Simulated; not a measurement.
**CaBe2AsN (built on the sites of a database entry of CaBe2As2): phonons and vibrational spectra**

Task: relax CaBe2AsN (built on the sites of a database entry of CaBe2As2), then find its harmonic phonons.

Program: an electronic-structure code. Level of theory: DFT PBEsol, scalar-relativistic, plane waves, PseudoDojo norm-conserving pseudopotentials. Results are calculated unless marked as measured.

The structure was built from a prototype and need not be the compound's stable phase.

## 1. The starting structure

The structure is trigonal, space group P3m1 (No. 156). Conventional cell: a = 3.746 Å, b = 3.746 Å, c = 6.546 Å, α = 90.00°, β = 90.00°, γ = 120.00°. Ca has 3 As at 2.84 Å and 3 N at 2.84 Å nearest. Nearest to Be lie 1 As at 2.25 Å and 3 N at 2.25 Å. Nearest to Be lie 1 N at 2.25 Å and 3 As at 2.25 Å. Nearest to As lie 4 Be at 2.25 Å and 3 Ca at 2.84 Å. Nearest to N lie 4 Be at 2.25 Å and 3 Ca at 2.84 Å. Farther neighbours and most contacts between anions are not listed.

As a file:

```cif
data_structure
_symmetry_space_group_name_H-M 'P 1'
_symmetry_Int_Tables_number 1
_cell_length_a 3.7461
_cell_length_b 3.7461
_cell_length_c 6.5461
_cell_angle_alpha 90.000
_cell_angle_beta 90.000
_cell_angle_gamma 120.000
_cell_volume 79.56
loop_
_atom_site_label
_atom_site_type_symbol
_atom_site_fract_x
_atom_site_fract_y
_atom_site_fract_z
_atom_site_occupancy
Ca1 Ca 0.00000 0.00000 0.00000 1
Be2 Be 0.66667 0.33333 0.37608 1
Be3 Be 0.33333 0.66667 0.62392 1
As4 As 0.66667 0.33333 0.71937 1
N5 N 0.33333 0.66667 0.28063 1
```

## 2. Rough relaxation

The start is far from rest, so a relaxation with loose tolerances brings it close first.

The input, input.yaml:

```yaml
crystal:
  lattice:
    - [3.74613, 0.0, 0.0]
    - [-1.87306, 3.24424, 0.0]
    - [0.0, 0.0, 6.5461]
  atoms:
    - { symbol: Ca, position: [0.0, 0.0, 0.0] }
    - { symbol: Be, position: [0.66666667, 0.33333333, 0.37608321] }
    - { symbol: Be, position: [0.33333333, 0.66666667, 0.62391679] }
    - { symbol: As, position: [0.66666667, 0.33333333, 0.71937088] }
    - { symbol: "N", position: [0.33333333, 0.66666667, 0.28062912] }
kpoints:
  mp_grid: { grid: [6, 6, 4] }
hamiltonian:
  xc: pbesol
  pseudopotentials: { kind: nc, accuracy: standard }
scf:
  occupations: { method: gaussian, width: 0.1 }
output:
  forces: true
  stress: true
  eigenvalues: true
relax:
  adjacent_minimum: "off"
  f_tol: 0.05
  max_steps: 80
  cell: { stress_tol: 0.5 }
```

Run with:

```console
$ dft run input.yaml --threads 8 --pin off --max-ram 14336MiB --backend cpu --events-out ev --progress --plain --runs-dir out
```

Numbers of over 12 decimals in the logs are rounded to 6 here.

What it wrote:

```text
The last accepted step is kept in <dir> (removed where the run ends without a failure and the disk answers)
Engine: dft, aarch64-unknown-linux-gnu
Pseudopotentials: kind: nc
Pseudopotential: Ca, nc, valence charge 10, recommended cutoff 925.187132 eV (normal), Ca.nc.paw (PseudoDojo's, or run here from an input of PseudoDojo's; its table is named by hamiltonian.pseudopotentials.accuracy)
[...]
cell:  # Å, volume = 64.8824 Å³
    - [3.482871, -2.683887019610329e-6, 0]
    - [-1.741433, 3.016257, 0]
    - [0, 0, 6.176202]
  atoms:
    - { symbol: Ca, position: [0, 0, 0.046551] }
    - { symbol: Be, position: [0.666667, 0.333333, 0.369271] }
    - { symbol: Be, position: [0.333333, 0.666667, 0.572368] }
    - { symbol: As, position: [0.666667, 0.333333, 0.722116] }
    - { symbol: N, position: [0.333333, 0.666667, 0.289695] }
[key lines of the parts left out:]
SCF converged after 4 iterations
Free energy (F): -4973.926728 eV
Fermi energy:    10.774818 eV
P = ⅓ Tr σ = 0.1383 GPa (1.383 kbar)
```

It took 26 s on 8 threads of Arm Neoverse N1, shared host; peak memory 0.84 GiB.

The steps of the relaxation:

```csv
step,energy less that of the first step (eV),largest force component (eV/Å),pressure (GPa),volume (Å³)
1,0.0000,2.3946,-12.07,79.56
2,-0.9478,1.3456,-10.20,74.18
3,-1.4869,0.4736,-0.96,65.30
4,-1.5096,0.1018,0.73,64.47
5,-1.5123,0.0465,0.15,64.88
6*,-1.5114,0.0465,0.14,64.88
```

Relaxation steps marked * repeat the geometry before them on a plane-wave basis chosen anew for their cell, so energy and pressure can jump there.

Forces are held to the 6 operations that the run works with; a distortion that breaks them can't arise in this run.

| conventional cell, symmetrised | before | after | change |
| --- | --- | --- | --- |
| a (Å) | 3.746 | 3.483 | -7.0 % |
| b (Å) | 3.746 | 3.483 | -7.0 % |
| c (Å) | 6.546 | 6.176 | -5.7 % |
| volume (Å³/atom) | 15.91 | 12.98 | -18.4 % |

The atoms that moved most (Å, as changes of fractional coordinates times the final cell):

```
atom     dx     dy      dz  length
 Be3  0.000  0.000  -0.318   0.318
 Ca1  0.000  0.000   0.288   0.288
  N5  0.000  0.000   0.056   0.056
 Be2  0.000  0.000  -0.042   0.042
 As4  0.000  0.000   0.017   0.017
```

Final coordinates:

```
Ca Be As N
1.0
     3.48287    0.00000    0.00000
    -1.74143    3.01626    0.00000
     0.00000    0.00000    6.17620
Ca Be As N
1 2 1 1
Direct
  0.00000 0.00000 0.04655
  0.66667 0.33333 0.36927
  0.33333 0.66667 0.57237
  0.66667 0.33333 0.72212
  0.33333 0.66667 0.28969
```

Numbers from this step:

- pressure: 0.1383 GPa
- volume per atom: 12.98 Å³
- gap on the k-mesh: 0 eV

In this step the volume went from 15.91 to 12.98 Å³/atom.

## 3. Bringing the structure to rest

The cell and atoms are relaxed, since residual forces and stress would shift the frequencies.

The input, input.yaml:

```yaml
crystal:
  lattice:
    - [3.4828714604, -2.6839e-06, 0.0]
    - [-1.7414334059, 3.0162565048, 0.0]
    - [0.0, 0.0, 6.1762015715]
  atoms:
    - { symbol: Ca, position: [0.0, 0.0, 0.0465509927] }
    - { symbol: Be, position: [0.6666666667, 0.3333333333, 0.3692705154] }
    - { symbol: Be, position: [0.3333333333, 0.6666666667, 0.5723683143] }
    - { symbol: As, position: [0.6666666667, 0.3333333333, 0.7221155426] }
    - { symbol: "N", position: [0.3333333333, 0.6666666667, 0.289694635] }
kpoints:
  mp_grid: { grid: [12, 12, 6] }
hamiltonian:
  xc: pbesol
  pseudopotentials: { kind: nc, accuracy: standard }
scf:
  occupations: { method: gaussian, width: 0.1 }
output:
  forces: true
  stress: true
  eigenvalues: true
  write_density: true
  write_potential: true
  elf: true
  volumetric_format: npy
relax:
  adjacent_minimum: "off"
  f_tol: 0.005
  max_steps: 80
  cell: { stress_tol: 0.05 }
```

What it wrote:

```text
[...]
Crystal: 5 atoms, lattice volume = 64.882 Å³
Basis set: ecut = 1197.300995 eV, 6059 PW (Γ), exchange–correlation on 80×80×144 points (8 copies of the dense FFT grid, shifted against one another)
Bands: 24, of which v1, the nominal top of the filled ones, is band 19 counted from 1 (18 counted from 0)
Symmetry: 6 space group operations
[...]
k-points: 100 of 864 (time reversal used)
[...]
SCF iter   1: F=—  HF=-4975.531138 eV  |F-HF|=—  |Δ(HF+E_count)|=         —  Δρ=6.57e-2  dr2=6.41e0  ethr=3.10e-3  ⟨swp⟩=10.9  Hψ=16726  notcnv=0
[...]
SCF iter  10: F=-4973.937880 eV  HF=-4973.937880 eV  |F-HF|=1.07e-8  |Δ(HF+E_count)|=   6.20e-9  Δρ=5.14e-6  dr2=2.13e-8  ethr=2.63e-10  ⟨swp⟩=18.1  Hψ=21073  notcnv=0
SCF 1 converged in 10 iterations: F = -4973.937880 eV  dr2 = 2.13e-8
relax step   1: F+E_penalty+E_count = -4973.93787967 eV  Δ(F+E_penalty+E_count) = +0.000e0 eV  max|allowed force component| = 9.644e-2 eV/Å  Δτ_max = 0.0000 Å  P = +0.164 GPa  Ω = 64.882 Å³  (10 SCF iters, dr2 threshold 1.00e-7 eV, accepted)
Crystal: 5 atoms, lattice volume = 64.847 Å³
[...]
SCF iter   6: F=-4973.938857 eV  HF=-4973.938857 eV  |F-HF|=2.07e-8  |Δ(HF+E_count)|=   2.81e-7  Δρ=1.06e-5  dr2=9.20e-8  ethr=1.32e-9  ⟨swp⟩=13.8  Hψ=20300  notcnv=0
SCF 2 converged in 6 iterations: F = -4973.938857 eV  dr2 = 9.20e-8
relax step   2: F+E_penalty+E_count = -4973.93885721 eV  Δ(F+E_penalty+E_count) = -9.775e-4 eV  max|allowed force component| = 6.904e-2 eV/Å  Δτ_max = 0.0085 Å  P = +0.296 GPa  Ω = 64.847 Å³  energy of the carried Pulay correction = +3.917e-6 eV  (6 SCF iters, dr2 threshold 5.00e-7 eV, accepted)
Crystal: 5 atoms, lattice volume = 65.045 Å³
Basis set: ecut = 1197.300995 eV, 6083 PW (Γ), exchange–correlation on 80×80×144 points (8 copies of the dense FFT grid, shifted against one another)
[...]
SCF iter   6: F=-4973.939403 eV  HF=-4973.939403 eV  |F-HF|=6.08e-9  |Δ(HF+E_count)|=   9.55e-8  Δρ=5.06e-6  dr2=2.61e-8  ethr=7.84e-10  ⟨swp⟩=13.0  Hψ=19091  notcnv=0
SCF 3 converged in 6 iterations: F = -4973.939403 eV  dr2 = 2.61e-8
relax step   3: F+E_penalty+E_count = -4973.93940305 eV  Δ(F+E_penalty+E_count) = -5.458e-4 eV  max|allowed force component| = 2.252e-2 eV/Å  Δτ_max = 0.0041 Å  P = +0.034 GPa  Ω = 65.045 Å³  energy of the carried Pulay correction = -1.795e-5 eV  (6 SCF iters, dr2 threshold 2.98e-7 eV, accepted)
[...]
relax step   4: F+E_penalty+E_count = -4973.93936377 eV  Δ(F+E_penalty+E_count) = +3.927e-5 eV  max|allowed force component| = 2.979e-2 eV/Å  Δτ_max = 0.0042 Å  P = +0.105 GPa  Ω = 65.014 Å³  energy of the carried Pulay correction = -1.451e-5 eV  (6 SCF iters, dr2 threshold 3.17e-8 eV, rejected (line search))
[...]
relax step   5: F+E_penalty+E_count = -4973.93947073 eV  Δ(F+E_penalty+E_count) = -6.768e-5 eV  max|allowed force component| = 8.705e-3 eV/Å  Δτ_max = 0.0020 Å  P = +0.020 GPa  Ω = 65.070 Å³  energy of the carried Pulay correction = -2.070e-5 eV  (8 SCF iters, accepted)
[...]
relax step   6: F+E_penalty+E_count = -4973.93947351 eV  Δ(F+E_penalty+E_count) = -2.776e-6 eV  max|allowed force component| = 3.104e-3 eV/Å  Δτ_max = 0.0008 Å  P = -0.006 GPa  Ω = 65.082 Å³  energy of the carried Pulay correction = -2.199e-5 eV  (6 SCF iters, dr2 threshold 4.74e-9 eV, accepted)
[...]
SCF iter   8: F=-4973.939496 eV  HF=-4973.939496 eV  |F-HF|=1.09e-11  |Δ(HF+E_count)|=  1.91e-11  Δρ=1.21e-7  dr2=1.54e-11  ethr=1.00e-12  ⟨swp⟩=7.7  Hψ=11502  notcnv=0
SCF 7 converged in 8 iterations: F = -4973.939496 eV  dr2 = 1.54e-11
relax step   7: F+E_penalty+E_count = -4973.93949570 eV  Δ(F+E_penalty+E_count) = -2.220e-5 eV  max|allowed force component| = 3.101e-3 eV/Å  Δτ_max = 0.0000 Å  P = -0.005 GPa  Ω = 65.082 Å³  stress off target by 1.61e-2 GPa  SCF on the basis re-selected at this cell (its energy is not comparable with the rows above)  (8 SCF iters)
basis re-selected at this cell: Δ(F+E_penalty+E_count) = -2.220e-5 eV, ΔP = +0.001 GPa vs the last step (what re-selecting the basis moved, of the pressure what is left beyond the Pulay correction that the steps carried, after the strain that the cell walked since its last selection, with what the two solves' SCF thresholds leave and, on support functions, any second-order correction that the steps lacked; it is no m [...]
SCF converged after 8 iterations
Free energy (F): -4973.939496 eV
[...]
Internal energy: -4973.936895 eV  (E = F + TS)
E sigma→0 (E₀):  -4973.938195 eV
Entropy (-TS):   -0.002601 eV (-0.520 meV/atom)
Fermi energy:    10.749388 eV
[...]
--- Forces (eV/Å), atoms counted from 1 ---
  atom   1  Ca    -0.00000000    -0.00000000    -0.00024107
  atom   2  Be     0.00000000     0.00000000     0.00137285
  atom   3  Be    -0.00000000    -0.00000000    -0.00027605
  atom   4  As     0.00000000     0.00000000    -0.00310011
  atom   5  N     -0.00000000     0.00000000     0.00224671
  max |Σ_I F_I| component: 2.33e-6 eV/Å
--- Stress (GPa, compression-positive) ---
        0.000321       0.000000       0.000000
        0.000000       0.000321      -0.000000
        0.000000      -0.000000      -0.016106
  P = ⅓ Tr σ = -0.0052 GPa (-0.052 kbar)
--- Band table (eV; the first three rows and the last of 100) ---
  k-point 0: bands = [... 15 lower, 7.0654, 8.5266, 10.8818, 10.9320, 10.9320, 12.5592, 13.7044, 13.7044, ... 1 higher]
  k-point 1: bands = [... 15 lower, 7.0811, 7.9918, 10.8042, 10.8042, 11.3001, 12.5597, 13.6221, 13.6221, ... 1 higher]
  k-point 2: bands = [... 15 lower, 7.1137, 7.1137, 10.5833, 10.5833, 11.9187, 12.5571, 13.4570, 13.4570, ... 1 higher]
  k-point 99: bands = [... 15 lower, 5.1311, 6.5943, 6.7560, 7.4112, 12.2017, 12.7010, 13.7607, 15.4208, ... 1 higher]
--- Relaxed structure (6 steps of the walk, 5 accepted, 1 SCFs on fresh bases) ---
[...]
cell:  # Å, volume = 65.0821 Å³
    - [3.494686, -2.692989437343275e-6, 0]
    - [-1.747341, 3.026488, 0]
    - [0, 0, 6.153395]
  atoms:
    - { symbol: Ca, position: [0, 0, 0.046187] }
    - { symbol: Be, position: [0.666667, 0.333333, 0.370348] }
    - { symbol: Be, position: [0.333333, 0.666667, 0.572573] }
    - { symbol: As, position: [0.666667, 0.333333, 0.722496] }
    - { symbol: N, position: [0.333333, 0.666667, 0.288397] }
```

It took 98 s on 8 threads; peak memory 1 GiB.

Step by step:

| step | energy less that of the first step (eV) | largest force component (eV/Å) | pressure (GPa) | volume (Å³) |
| --- | --- | --- | --- | --- |
| 1 | 0.0000 | 0.0964 | 0.16 | 64.88 |
| 2 | -0.0010 | 0.0690 | 0.30 | 64.85 |
| 3 | -0.0015 | 0.0225 | 0.03 | 65.05 |
| 4 | -0.0015 | 0.0298 | 0.11 | 65.01 |
| 5 | -0.0016 | 0.0087 | 0.02 | 65.07 |
| 6 | -0.0016 | 0.0031 | -0.01 | 65.08 |
| 7* | -0.0016 | 0.0031 | -0.01 | 65.08 |

Relaxation steps marked * repeat the geometry before them on a plane-wave basis chosen anew for their cell, so energy and pressure can jump there. Relaxation step 4 was tried and not accepted.

Forces are held to the 6 operations that the run works with; a distortion that breaks them can't arise in this run.

```csv
"conventional cell, symmetrised",before,after,change
a (Å),3.483,3.495,+0.3 %
b (Å),3.483,3.495,+0.3 %
c (Å),6.176,6.153,-0.4 %
volume (Å³/atom),12.98,13.02,+0.3 %
```

The relaxed structure:

```xyz
5
Lattice="3.4947 0.0000 0.0000 -1.7473 3.0265 0.0000 0.0000 0.0000 6.1534" Properties=species:S:1:pos:R:3 pbc="T T T"
Ca    0.0000    0.0000    0.2842
Be    1.7473    1.0088    2.2789
Be    0.0000    2.0177    3.5233
As    1.7473    1.0088    4.4458
N     0.0000    2.0177    1.7746
```

This step gave:

| Quantity | Value |
| --- | --- |
| pressure | -0.005154 GPa |
| volume per atom | 13.02 Å³ |

ELF in the ac plane at fractional y = 0.333, with atoms of Be and As within 0.2 Å of it. It is the smooth field of the valence electrons, not physical close to the nuclei.

Ten even steps from '0' (0.25 × 1e-1) to '9' (9.39 × 1e-1), each cell a mean:
```
00000025677531
10000247888763
20002477767776
52114675222367
63225752344236
64236633312425
65336623200425
75346742423326
64346762233247
64235775433567
42124567777776
32112456666664
22112233111233
22322220275012
44444320799203
55555530598114
66666541021035
55555543101245
33333333222333
11111112222221
00000000111100
01110000010000
02221000111000
01221001344200
```
Columns run along a (3.5 Å), rows up along c (6.2 Å). Atoms in or near the plane, at fractional coordinates: Be at (0.67, 0.37), As at (0.67, 0.72).

Electrostatic potential energy in the ac plane at fractional y = 0.333, with atoms of Be and As within 0.2 Å of it. With pseudopotentials it is smooth inside the atoms' cores, unlike the true potential.

Ten even steps from '_' (-42 eV) to '@' (12 eV), each cell a mean:
```
@@%%%%%%@@@@@@@@@@@@@@@@@@@@
@@@@@@@@@@@@@@@@@@@@@@@@@@@@
@@@@@@@@@@@@@@%%%%%%%%%%@@@@
@@@@@@@@@@@@%%##++====**%%@@
@@@@@@@@@@@@##==..____::**%%
@@@@@@@@@@%%**..________==##
@@@@@@@@@@%%**..________--##
@@@@@@@@@@%%**::______..++%%
@@@@@@@@@@@@%%++::..::==##%%
@@@@@@@@@@@@@@##**++**##%%@@
@@@@@@@@@@@@@@@@%%%%%%%%@@@@
@@@@@@@@@@@@@@%%%%%%%%%%@@@@
@@@@@@@@@@@@@@%%**++**##%%@@
@@@@@@@@@@@@%%**--::--++##@@
@@@@@@@@@@@@%%++::::::--##%%
@@@@@@@@@@@@%%++--::::==##@@
@@@@@@@@@@@@%%##++--==**%%@@
@@@@@@@@@@@@@@%%######%%@@@@
@@@@@@@@@@@@@@@@@@%%%%@@@@@@
@@@@@@@@@@@@@@@@@@@@@@@@@@@@
@@%%%%%%@@@@@@@@@@@@@@@@@@@@
%%%%%%%%%%@@@@@@@@@@@@@@@@@@
%%%%%%%%%%%%@@@@@@@@@@@@@@@@
%%%%%%%%%%@@@@@@@@@@@@@@@@@@
```
Columns run along a (3.5 Å; values clipped at the 3rd and 97th percentile), rows up along c (6.2 Å). Atoms in or near the plane, at fractional coordinates: Be at (0.67, 0.37), As at (0.67, 0.72).

Valence density in the ac plane at fractional y = 0.333, with atoms of Be and As within 0.2 Å of it. It is the smooth field of the valence electrons, not physical close to the nuclei.

Ten steps, logarithmic in the rise over the least value, from '_' (0 e/Å³) to '@' (21 e/Å³), each cell a mean:
```
________________..__....____
____________..............__
__________....::::--::::....
..________..::--======--::..
..______....::++##%%%%**--::
....__....::--##%%%%%%%%==::
....__....::--##%%++%%%%++::
....__....::--**%%%%@@##==::
....__....::::==**##**==--::
....____....::::--==--::::..
..________....::::..::::....
__________......::::::......
____________......::::......
____________....==**++::....
__..........__::##@@%%--....
..............::**%%##--....
................::==--......
..............__________....
............________________
__........__________________
__........__________________
__........__________________
__........__________________
__........__________________
```
Columns run along a (3.5 Å), rows up along c (6.2 Å). Atoms in or near the plane, at fractional coordinates: Be at (0.67, 0.37), As at (0.67, 0.72).

In this step the volume went from 12.98 to 13.02 Å³/atom.

## 4. Tight relaxation

Phonons need a cell at rest on their own settings, so the relaxation is repeated with tight tolerances on forces and stress, using the mesh and the filling of the phonon run that follows.

The input, input.yaml:

```yaml
crystal:
  lattice:
    - [3.4946859676, -2.693e-06, 0.0]
    - [-1.7473406516, 3.0264881727, 0.0]
    - [0.0, 0.0, 6.1533946959]
  atoms:
    - { symbol: Ca, position: [0.0, 0.0, 0.0461867904] }
    - { symbol: Be, position: [0.6666666667, 0.3333333333, 0.3703478871] }
    - { symbol: Be, position: [0.3333333333, 0.6666666667, 0.5725725181] }
    - { symbol: As, position: [0.6666666667, 0.3333333333, 0.7224955225] }
    - { symbol: "N", position: [0.3333333333, 0.6666666667, 0.288397282] }
kpoints:
  mp_grid: { grid: [12, 12, 6] }
hamiltonian:
  xc: pbesol
  pseudopotentials: { kind: nc, accuracy: standard }
scf:
  occupations: { method: methfessel_paxton, width: 0.2 }
output:
  forces: true
  stress: true
  eigenvalues: true
relax:
  adjacent_minimum: "off"
  f_tol: 0.001
  max_steps: 60
  cell: { stress_tol: 0.01 }
```

What it wrote:

```text
[...]
Crystal: 5 atoms, lattice volume = 65.082 Å³
Basis set: ecut = 1197.300995 eV, 6095 PW (Γ), exchange–correlation on 80×80×144 points (8 copies of the dense FFT grid, shifted against one another)
Bands: 24, of which v1, the nominal top of the filled ones, is band 19 counted from 1 (18 counted from 0)
Symmetry: 6 space group operations
[...]
cell:  # Å, volume = 65.0818 Å³
    - [3.494984, -2.6932261647703163e-6, 0]
    - [-1.747490, 3.026747, 0]
    - [0, 0, 6.152314]
  atoms:
    - { symbol: Ca, position: [0, 0, 0.046131] }
    - { symbol: Be, position: [0.666667, 0.333333, 0.370377] }
    - { symbol: Be, position: [0.333333, 0.666667, 0.572616] }
    - { symbol: As, position: [0.666667, 0.333333, 0.722488] }
    - { symbol: N, position: [0.333333, 0.666667, 0.288389] }
[key lines of the parts left out:]
SCF converged after 10 iterations
Free energy (F): -4973.938497 eV
Fermi energy:    10.750140 eV
P = ⅓ Tr σ = -0.0002 GPa (-0.002 kbar)
```

Elapsed: 69 s, on 8 threads; peak memory 1 GiB.

Little changed from the start: no atom moved by 0.005 Å and no cell edge by 0.1 %.

Numbers from this step:

- pressure: -2.07e-4 GPa

The largest force component left is 0.43 meV/Å and the pressure is 0.000 GPa, within the tolerances set. The cell now holds 13.02 Å³/atom.

(Continued in part 2 of 2.)

[Logs are printed without paths, hosts, clocks, repeated set-up lines and the standing remarks that a program may print on its own settings, such as how far it seeks lower states.]

[Hosts, paths, dates, database ids (printed as entryN), source tags and the programs' standing remarks are cut or masked in the printed files.]
